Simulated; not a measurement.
## How fast states decay through K2Mg2BiAs

Wanted: the relaxed cell of K2Mg2BiAs, its band edges and its decay constants. It is built by putting Bi for part of the As in the KMgAs structure of space group P4/nmm, with the volume rescaled by atomic radii. The parent structure comes from the Materials Project.

Program: an electronic-structure code. Level of theory: r2SCAN DFT, plane waves, PAW files, in the first sound run; inputs show where later runs differ. Results are calculated unless marked as measured.

The structure was built from a prototype and need not be the compound's stable phase.

## (1) Starting point

It takes space group P4mm (No. 99, tetragonal). Conventional cell: a = 4.630 Å, b = 4.630 Å, c = 7.864 Å, α = 90.00°, β = 90.00°, γ = 90.00°. K has 4 Bi at 3.52 Å and 1 As at 3.55 Å and 4 Mg at 3.64 Å nearest. K has 4 As at 3.52 Å and 1 Bi at 3.55 Å and 4 Mg at 3.64 Å nearest. Nearest to Mg lie 2 As at 2.76 Å and 2 Bi at 2.76 Å and 4 Mg at 3.27 Å and 4 K at 3.64 Å. Nearest to As lie 4 Mg at 2.76 Å and 5 K at 3.52 to 3.55 Å. Nearest to Bi lie 4 Mg at 2.76 Å and 5 K at 3.52 to 3.55 Å. It derives from KMgAs. Bi for part of the As in the KMgAs structure of space group P4/nmm. Farther neighbours are not listed.

## (2) Relaxing the new crystal

The substituted atoms don't fit the parent's cell, so cell and atoms relax together. A small smearing keeps the run stable in case the gap closes on the way.

input.yaml

```yaml
crystal:
  lattice:
    - [4.6296471398, 0.0, 0.0]
    - [0.0, 4.6296471398, 0.0]
    - [0.0, 0.0, 7.8643920522]
  atoms:
    - { symbol: K, position: [0.0, 0.5, 0.35720564] }
    - { symbol: K, position: [0.5, 0.0, 0.64279436] }
    - { symbol: Mg, position: [0.0, 0.0, 0.0] }
    - { symbol: Mg, position: [0.5, 0.5, 0.0] }
    - { symbol: As, position: [0.0, 0.5, 0.80898436] }
    - { symbol: Bi, position: [0.5, 0.0, 0.19101564] }
kpoints:
  mp_grid: { grid: [6, 6, 4] }
scf:
  occupations: { method: gaussian, width: 0.03 }
hamiltonian:
  xc: r2scan
output:
  forces: true
  stress: true
relax:
  f_tol: 0.02
  max_steps: 60
  cell: {}
```

The run is started by

```sh
$ dft run input.yaml --threads 2 --pin off --max-ram 4096MiB --backend cpu --events-out ev --progress --plain --runs-dir out
```

Numbers of over 12 decimals in the logs are rounded to 6 here.

Output:

```text
Engine: dft, aarch64-unknown-linux-gnu
Pseudopotentials: kind: paw
Pseudopotential: K, paw, valence charge 9, recommended cutoff 500 eV (meta_gga), K.paw
Pseudopotential: Mg, paw, valence charge 10, recommended cutoff 500 eV (meta_gga), Mg.paw
Pseudopotential: As, paw, valence charge 15, recommended cutoff 500 eV (meta_gga), As.paw
Pseudopotential: Bi, paw, valence charge 15, recommended cutoff 500 eV (meta_gga), Bi.paw
Functional definition: r2SCAN
  parameter k0 = 0.174
  parameter k1 = 0.065
  parameter a1 = 4.9479
  exchange = r2scan_x(k0 = k0, k1 = k1, a1 = a1)
  correlation = r2scan_c
Crystal: 6 atoms, lattice volume = 168.562 Å³
Basis set: ecut = 500 eV, 4305 PW (Γ), exchange–correlation on 144×144×240 points (64 copies of the dense FFT grid, shifted against one another)
Bands: 41, of which v1, the nominal top of the filled ones, is band 34 counted from 1 (33 counted from 0)
Symmetry: 8 space group operations
Space group: P4mm (ITA 99), of the structure as read, at distance tolerance 5.5e-5 Å
k-points: 30 of 144 (time reversal used)
Non-local potential: K, projectors of the file, l = 0: 3, l = 1: 2, l = 2: 2
Non-local potential: Mg, projectors of the file, l = 0: 3, l = 1: 2, l = 2: 1
Non-local potential: As, projectors of the file, l = 0: 2, l = 1: 2, l = 2: 3, l = 3: 1
Non-local potential: Bi, projectors of the file, l = 0: 2, l = 1: 2, l = 2: 2, l = 3: 2
PAW form: soft (Blöchl's): semilocal exchange-correlation on the pseudo side does not see the compensation charge
PAW frozen core: K, regenerated for the run's functional (the file was generated under x = pbe(κ = 0.804, μ = 0.219515), c = pbe(β = 0.066725))
PAW frozen core: Mg, regenerated for the run's functional (the file was generated under x = pbe(κ = 0.804, μ = 0.219515), c = pbe(β = 0.066725))
PAW frozen core: As, regenerated for the run's functional (the file was generated under x = pbe(κ = 0.804, μ = 0.219515), c = pbe(β = 0.066725))
PAW frozen core: Bi, regenerated for the run's functional (the file was generated under x = pbe(κ = 0.804, μ = 0.219515), c = pbe(β = 0.066725))
PAW one-centre angular grid: K, 302 points (default); XC on 160 Gauss nodes
PAW one-centre angular grid: Mg, 302 points (default); XC on 224 Gauss nodes
PAW one-centre angular grid: As, 590 points (default); XC on 160 Gauss nodes
PAW one-centre angular grid: Bi, 590 points (default); XC on 160 Gauss nodes
Initial density: superposition of atomic densities (neutral atoms: chi_scale 0, normalization atom), corrected by the library's trained network
Initial wavefunctions: pseudopotential atomic-orbital guess
Functional: x = r2scan, c = r2scan; τ floored in thin density (d = 2e-4 eV/Å³)
SCF iter   1: F=—  HF=-24217.330152 eV  |F-HF|=—  |Δ(HF+E_count)|=         —  Δρ=4.87e-3  dr2=3.68e-2  dr2_τ=1.08e-2  ethr=1.77e-3  ⟨swp⟩=9.8  Hψ=5557  notcnv=0  defer=1
preconditioner: auto → Resta (q_TF=auto, 2.345 Å⁻¹)  ε∞=2.5  [insulator: Δε(μ)=1.617 eV  Ē_g=12.515 eV  σ=0.030 eV  W_gap=1.00  n_scr=36 (ndim 8)  ℏωp=15.1 eV  f_vac=0.072  D(μ)=0.00/eV (n_scr^D=0)  ε∞_Penn≈2.5]
SCF iter   2: F=—  HF=-24217.392941 eV  |F-HF|=—  |Δ(HF+E_count)|=   6.28e-2  Δρ=2.21e-3  dr2=7.70e-3  dr2_τ=1.84e-4  ethr=5.42e-5  ⟨swp⟩=3.0  Hψ=2785  notcnv=0  defer=60
SCF iter   3: F=—  HF=-24217.393247 eV  |F-HF|=—  |Δ(HF+E_count)|=   3.05e-4  Δρ=6.67e-4  dr2=8.27e-4  dr2_τ=3.13e-5  ethr=1.13e-5  ⟨swp⟩=2.0  Hψ=2281  notcnv=0  defer=30
automatic band count: iteration 3 solves 40 bands in place of 41: the levels show a gap, and the empty bands left out lie too high to hold charge; the band table lists the bands solved (type scf.n_extra_bands for more)
SCF iter   4: F=—  HF=-24217.393369 eV  |F-HF|=—  |Δ(HF+E_count)|=   1.23e-4  Δρ=2.46e-4  dr2=9.57e-5  dr2_τ=3.37e-6  ethr=1.22e-6  ⟨swp⟩=2.0  Hψ=1950  notcnv=0  defer=30
SCF iter   5: F=—  HF=-24217.393420 eV  |F-HF|=—  |Δ(HF+E_count)|=   5.10e-5  Δρ=6.61e-5  dr2=8.27e-6  dr2_τ=2.78e-7  ethr=1.41e-7  ⟨swp⟩=2.0  Hψ=1950  notcnv=0  defer=30
SCF iter   6: F=—  HF=-24217.393425 eV  |F-HF|=—  |Δ(HF+E_count)|=   4.67e-6  Δρ=1.48e-5  dr2=4.08e-7  dr2_τ=2.17e-8  ethr=1.22e-8  ⟨swp⟩=2.0  Hψ=1950  notcnv=0  defer=30
SCF iter   7: F=-24217.393425 eV  HF=-24217.393425 eV  |F-HF|=1.24e-8  |Δ(HF+E_count)|=   2.31e-7  Δρ=3.77e-6  dr2=3.26e-8  dr2_τ=1.47e-9  ethr=1.47e-10  ⟨swp⟩=5.0  Hψ=4902  notcnv=0
SCF 1 converged in 7 iterations: F = -24217.393425 eV  dr2 = 3.26e-8
  greatest PAW one-centre occupation: 1.000 electrons in one spin orbital (limit 2), on the Mg atom at site 2 (counted from 0), in its partial waves of l = 0
relax step   1: F+E_penalty+E_count = -24217.39342521 eV  Δ(F+E_penalty+E_count) = +0.000e0 eV  max|allowed force component| = 1.503e0 eV/Å  Δτ_max = 0.0000 Å  P = +3.256 GPa  Ω = 168.562 Å³  (7 SCF iters, dr2 threshold 1.00e-7 eV, accepted)
Crystal: 6 atoms, lattice volume = 177.739 Å³
Basis set: ecut = 500 eV, 4525 PW (Γ), exchange–correlation on 144×144×240 points (64 copies of the dense FFT grid, shifted against one another)
Initial density: handed on by an earlier stage of this run
Initial wavefunctions: those handed on with the density
iter 1 solved again at ethr=1.04e-4 eV; its pass at ethr=3.10e-3 eV (dr2=7.10e-2 eV) is discarded
SCF iter   1: F=—  HF=-24216.634906 eV  |F-HF|=—  |Δ(HF+E_count)|=         —  Δρ=7.02e-3  dr2=7.04e-2  dr2_τ=1.51e0  ethr=1.04e-4  ⟨swp⟩=2.2  Hψ=6615  notcnv=0
automatic band count: iteration 1 solves 39 bands in place of 41: the levels show a gap, and the empty bands left out lie too high to hold charge; the band table lists the bands solved (type scf.n_extra_bands for more)
preconditioner: auto → Resta (q_TF=auto, 2.325 Å⁻¹)  ε∞=2.6  [insulator: Δε(μ)=1.074 eV  Ē_g=11.765 eV  σ=0.030 eV  W_gap=1.00  n_scr=36 (ndim 8)  ℏωp=14.7 eV  f_vac=0.078  D(μ)=0.00/eV (n_scr^D=0)  ε∞_Penn≈2.6]
SCF iter   2: F=—  HF=-24217.650058 eV  |F-HF|=—  |Δ(HF+E_count)|=    1.02e0  Δρ=4.78e-3  dr2=4.14e-2  dr2_τ=9.84e-4  ethr=1.04e-4  ⟨swp⟩=4.6  Hψ=2867  notcnv=0
SCF iter   3: F=—  HF=-24217.646372 eV  |F-HF|=—  |Δ(HF+E_count)|=   3.69e-3  Δρ=1.81e-3  dr2=5.10e-3  dr2_τ=2.50e-4  ethr=6.09e-5  ⟨swp⟩=3.0  Hψ=2023  notcnv=0  defer=3
SCF iter   4: F=—  HF=-24217.647997 eV  |F-HF|=—  |Δ(HF+E_count)|=   1.63e-3  Δρ=5.66e-4  dr2=8.94e-4  dr2_τ=2.79e-5  ethr=7.51e-6  ⟨swp⟩=2.1  Hψ=1883  notcnv=0  defer=4
SCF iter   5: F=—  HF=-24217.648171 eV  |F-HF|=—  |Δ(HF+E_count)|=   1.74e-4  Δρ=2.13e-4  dr2=1.75e-4  dr2_τ=2.72e-6  ethr=1.31e-6  ⟨swp⟩=2.0  Hψ=1745  notcnv=0  defer=4
[...]
Crystal: 6 atoms, lattice volume = 179.492 Å³
Basis set: ecut = 500 eV, 4581 PW (Γ), exchange–correlation on 144×144×240 points (64 copies of the dense FFT grid, shifted against one another)
iter 1 solved again at ethr=1.45e-5 eV; its pass at ethr=3.10e-3 eV (dr2=9.83e-3 eV) is discarded
SCF iter   1: F=—  HF=-24217.537690 eV  |F-HF|=—  |Δ(HF+E_count)|=         —  Δρ=1.87e-3  dr2=9.54e-3  dr2_τ=1.98e-1  ethr=1.45e-5  ⟨swp⟩=2.3  Hψ=6202  notcnv=0
automatic band count: iteration 1 solves 39 bands in place of 41: the levels show a gap, and the empty bands left out lie too high to hold charge; the band table lists the bands solved (type scf.n_extra_bands for more)
preconditioner: auto → Resta (q_TF=auto, 2.321 Å⁻¹)  ε∞=2.5  [insulator: Δε(μ)=1.118 eV  Ē_g=11.815 eV  σ=0.030 eV  W_gap=1.00  n_scr=36 (ndim 8)  ℏωp=14.7 eV  f_vac=0.079  D(μ)=0.00/eV (n_scr^D=0)  ε∞_Penn≈2.5]
SCF iter   2: F=—  HF=-24217.691234 eV  |F-HF|=—  |Δ(HF+E_count)|=   1.54e-1  Δρ=1.62e-3  dr2=4.21e-3  dr2_τ=8.30e-5  ethr=1.40e-5  ⟨swp⟩=3.1  Hψ=2492  notcnv=0
SCF iter   3: F=—  HF=-24217.690820 eV  |F-HF|=—  |Δ(HF+E_count)|=   4.14e-4  Δρ=6.04e-4  dr2=5.83e-4  dr2_τ=1.73e-5  ethr=6.19e-6  ⟨swp⟩=2.0  Hψ=1736  notcnv=0
SCF iter   4: F=—  HF=-24217.690913 eV  |F-HF|=—  |Δ(HF+E_count)|=   9.26e-5  Δρ=9.05e-5  dr2=4.63e-5  dr2_τ=1.02e-6  ethr=8.57e-7  ⟨swp⟩=2.4  Hψ=1975  notcnv=0
SCF iter   5: F=—  HF=-24217.690908 eV  |F-HF|=—  |Δ(HF+E_count)|=   4.61e-6  Δρ=3.69e-5  dr2=5.00e-6  dr2_τ=1.49e-7  ethr=6.81e-8  ⟨swp⟩=2.0  Hψ=1950  notcnv=0
SCF iter   6: F=-24217.690909 eV  HF=-24217.690909 eV  |F-HF|=1.34e-7  |Δ(HF+E_count)|=   6.76e-7  Δρ=1.34e-5  dr2=5.29e-7  dr2_τ=1.14e-8  ethr=8.82e-10  ⟨swp⟩=3.1  Hψ=5042  notcnv=0
SCF 3 converged in 6 iterations: F = -24217.690909 eV  dr2 = 5.29e-7
relax step   3: F+E_penalty+E_count = -24217.69090910 eV  Δ(F+E_penalty+E_count) = -4.271e-2 eV  max|allowed force component| = 1.019e-1 eV/Å  Δτ_max = 0.0783 Å  P = +0.126 GPa  Ω = 179.492 Å³  energy of the carried Pulay correction = -1.369e-3 eV  (6 SCF iters, dr2 threshold 6.00e-7 eV, accepted)
[...]
relax step   4: F+E_penalty+E_count = -24217.69432023 eV  Δ(F+E_penalty+E_count) = -3.411e-3 eV  max|allowed force component| = 1.731e-2 eV/Å  Δτ_max = 0.0183 Å  P = +0.060 GPa  Ω = 180.306 Å³  energy of the carried Pulay correction = -1.468e-3 eV  (5 SCF iters, dr2 threshold 6.00e-7 eV, accepted)
[...]
relax step   5: F+E_penalty+E_count = -24217.69474402 eV  Δ(F+E_penalty+E_count) = -4.238e-4 eV  max|allowed force component| = 3.066e-2 eV/Å  Δτ_max = 0.0224 Å  P = -0.009 GPa  Ω = 180.788 Å³  energy of the carried Pulay correction = -1.526e-3 eV  (6 SCF iters, dr2 threshold 1.12e-7 eV, accepted)
[...]
relax step   6: F+E_penalty+E_count = -24217.69505020 eV  Δ(F+E_penalty+E_count) = -3.062e-4 eV  max|allowed force component| = 9.376e-3 eV/Å  Δτ_max = 0.0187 Å  P = +0.004 GPa  Ω = 180.806 Å³  energy of the carried Pulay correction = -1.528e-3 eV  (6 SCF iters, dr2 threshold 5.88e-8 eV, accepted)
Initial wavefunctions: pseudopotential atomic-orbital guess (no wavefunctions were taken with the density)
iter 1 solved again at ethr=4.32e-7 eV; its pass at ethr=3.10e-3 eV (dr2=2.94e-4 eV) is discarded
SCF iter   1: F=—  HF=-24217.693222 eV  |F-HF|=—  |Δ(HF+E_count)|=         —  Δρ=3.61e-4  dr2=5.76e-6  dr2_τ=7.36e-6  ethr=4.32e-7  ⟨swp⟩=3.3  Hψ=8944  notcnv=0
preconditioner: auto → Resta (q_TF=auto, 2.318 Å⁻¹)  ε∞=2.4  [insulator: Δε(μ)=1.127 eV  Ē_g=12.311 eV  σ=0.030 eV  W_gap=1.00  n_scr=36 (ndim 8)  ℏωp=14.6 eV  f_vac=0.082  D(μ)=0.00/eV (n_scr^D=0)  ε∞_Penn≈2.4]
SCF iter   2: F=—  HF=-24217.695988 eV  |F-HF|=—  |Δ(HF+E_count)|=   2.77e-3  Δρ=1.82e-4  dr2=1.82e-6  dr2_τ=2.26e-5  ethr=8.47e-9  ⟨swp⟩=2.0  Hψ=2291  notcnv=0
SCF iter   3: F=—  HF=-24217.696571 eV  |F-HF|=—  |Δ(HF+E_count)|=   5.83e-4  Δρ=4.90e-5  dr2=3.31e-7  dr2_τ=1.62e-6  ethr=2.67e-9  ⟨swp⟩=2.0  Hψ=1928  notcnv=0
SCF iter   4: F=—  HF=-24217.696618 eV  |F-HF|=—  |Δ(HF+E_count)|=   4.65e-5  Δρ=4.02e-6  dr2=5.28e-8  dr2_τ=5.64e-9  ethr=4.86e-10  ⟨swp⟩=2.0  Hψ=1870  notcnv=0
SCF iter   5: F=—  HF=-24217.696618 eV  |F-HF|=—  |Δ(HF+E_count)|=   1.77e-7  Δρ=1.12e-6  dr2=6.39e-9  dr2_τ=8.70e-11  ethr=7.76e-11  ⟨swp⟩=2.0  Hψ=1883  notcnv=0
SCF iter   6: F=—  HF=-24217.696618 eV  |F-HF|=—  |Δ(HF+E_count)|=   2.07e-9  Δρ=4.04e-7  dr2=6.03e-10  dr2_τ=1.70e-11  ethr=9.40e-12  ⟨swp⟩=2.0  Hψ=2010  notcnv=0
SCF iter   7: F=—  HF=-24217.696618 eV  |F-HF|=—  |Δ(HF+E_count)|=  2.33e-10  Δρ=1.40e-7  dr2=7.82e-11  dr2_τ=1.55e-12  ethr=1.00e-12  ⟨swp⟩=2.0  Hψ=2010  notcnv=0
SCF iter   8: F=-24217.696618 eV  HF=-24217.696618 eV  |F-HF|=1.46e-11  |Δ(HF+E_count)|=  2.55e-11  Δρ=3.45e-8  dr2=4.39e-12  dr2_τ=2.64e-13  ethr=1.00e-12  ⟨swp⟩=4.9  Hψ=4487  notcnv=0
SCF 7 converged in 8 iterations: F = -24217.696618 eV  dr2 = 4.39e-12
relax step   7: F+E_penalty+E_count = -24217.69661785 eV  Δ(F+E_penalty+E_count) = -1.568e-3 eV  max|allowed force component| = 9.455e-3 eV/Å  Δτ_max = 0.0000 Å  P = +0.006 GPa  Ω = 180.806 Å³  stress off target by 1.36e-2 GPa  SCF on the basis re-selected at this cell (its energy is not comparable with the rows above)  (8 SCF iters)
basis re-selected at this cell: Δ(F+E_penalty+E_count) = -1.568e-3 eV, ΔP = +0.002 GPa vs the last step (what re-selecting the basis moved, of the pressure what is left beyond the Pulay correction that the steps carried, after the strain that the cell walked since its last selection, with what the two solves' SCF thresholds leave and, on support functions, any second-order correction that the steps lacked; it is no m [...]
SCF converged after 8 iterations
Free energy (F): -24217.696618 eV
Harris-Foulkes:  -24217.696618 eV  (|F-HF|=1.46e-11)
Internal energy: -24217.696618 eV  (E = F + TS)
E sigma→0 (E₀):  -24217.696618 eV
Fermi energy:    6.358327 eV
--- Per-component energies (eV) ---
  E_band       = -1379.138116
  E_kinetic    = 1065.762677
  E_local      = -8981.885035  (includes V_loc(G=0)·N_el)
  E_nonlocal   = 105.168656
  E_hartree    = 3648.146824
  E_xc         = -536.865415
  E_vxc        = -691.546916  (∫ρ·V_xc dr)
  E_paw        = -14706.516453  (= ΣΔE_a)
  E_vpaw       = -215.461139  (= ΣTr[D̂ρ^β])
  E_aug_tail   = -0.000284  (compensation charges beyond the density's cutoff)
  E_vtau       = 42.530309  (kinetic-family band-sum trace: ∫τ·v_τ [+ j·A + Jᵃ·Aᵃ] dr)
  E_ewald      = -4810.480941
  E_core_change = -1.026647  (= ΣΔE_core)
  E_smearing   = -0.000000  (= −TS)
  E_closure    = 0.000000  (closes the sum)
  Σ components = -24217.696618   (vs F -24217.696618, Δ=0.00e0)
--- Forces (eV/Å), atoms counted from 1 ---
  atom   1  K     -0.00000000     0.00000000     0.00421777
  atom   2  K      0.00000000    -0.00000000     0.00946683
  atom   3  Mg     0.00000000     0.00000000    -0.00240510
  atom   4  Mg    -0.00000000    -0.00000000    -0.00240510
  atom   5  As    -0.00000000    -0.00000000    -0.00583867
  atom   6  Bi     0.00000000     0.00000000    -0.00296324
  max |Σ_I F_I| component: 7.25e-5 eV/Å
--- Stress (GPa, compression-positive) ---
        0.013572       0.000000       0.000000
        0.000000       0.013572      -0.000000
        0.000000      -0.000000      -0.009983
  P = ⅓ Tr σ = 0.0057 GPa (0.057 kbar)
--- Relaxed structure (6 steps of the walk, 6 accepted, 1 SCFs on fresh bases) ---
  F+E_penalty+E_count = -24217.69661785 eV   max|allowed force component| = 9.455e-3 eV/Å   (the final SCF, on the basis selected at the relaxed cell)
  cell:  # Å, volume = 180.8058 Å³
    - [4.719167, 0, 0]
    - [0, 4.719167, 0.0]
    - [0, 0.0, 8.118611]
  atoms:
    - { symbol: K, position: [0, 0.500000, 0.361629] }
    - { symbol: K, position: [0.500000, 0, 0.651772] }
    - { symbol: Mg, position: [0, 0, -0.012818] }
    - { symbol: Mg, position: [0.500000, 0.500000, -0.012818] }
    - { symbol: As, position: [0, 0.500000, 0.809024] }
    - { symbol: Bi, position: [0.500000, 0, 0.203211] }
```

Run time: 2.3 min. Hardware: 2 threads of Arm Neoverse V1, shared host; peak memory 0.84 GiB.

Relaxation path:

```tsv
step	energy less that of the first step (eV)	largest force component (eV/Å)	pressure (GPa)	volume (Å³)
1	0.0000	1.5026	3.26	168.56
2	-0.2548	0.6621	0.16	177.74
3	-0.2975	0.1019	0.13	179.49
4	-0.3009	0.0173	0.06	180.31
5	-0.3013	0.0307	-0.01	180.79
6	-0.3016	0.0094	0.00	180.81
7*	-0.3032	0.0095	0.01	180.81
```

Relaxation steps marked * repeat the geometry before them on a plane-wave basis chosen anew for their cell, so energy and pressure can jump there.

Forces are held to the 8 operations that the run works with; a distortion that breaks them can't arise in this run.

```tsv
conventional cell, symmetrised	before	after	change
a (Å)	4.630	4.719	+1.9 %
b (Å)	4.630	4.719	+1.9 %
c (Å)	7.864	8.119	+3.2 %
volume (Å³/atom)	28.09	30.13	+7.3 %
```

The atoms that moved most (Å, as changes of fractional coordinates times the final cell):

```tsv
atom	dx	dy	dz	length
Mg4	0.000	0.000	-0.104	0.104
Mg3	0.000	0.000	-0.104	0.104
Bi6	0.000	0.000	0.099	0.099
K2	0.000	0.000	0.073	0.073
K1	0.000	0.000	0.036	0.036
```

This step gave:

```yaml
free_energy: -24217.6966 eV
fermi_energy: 6.358 eV
pressure: 0.005721 GPa
```

The largest force component on a free atom ends at 0.0095 eV/Å.

(Continued in part 2 of 3.)

[Logs are printed without paths, hosts, clocks, repeated set-up lines and the standing remarks that a program may print on its own settings, such as how far it seeks lower states.]

[Hosts, paths, dates, database ids (printed as entryN), source tags and the programs' standing remarks are cut or masked in the printed files.]
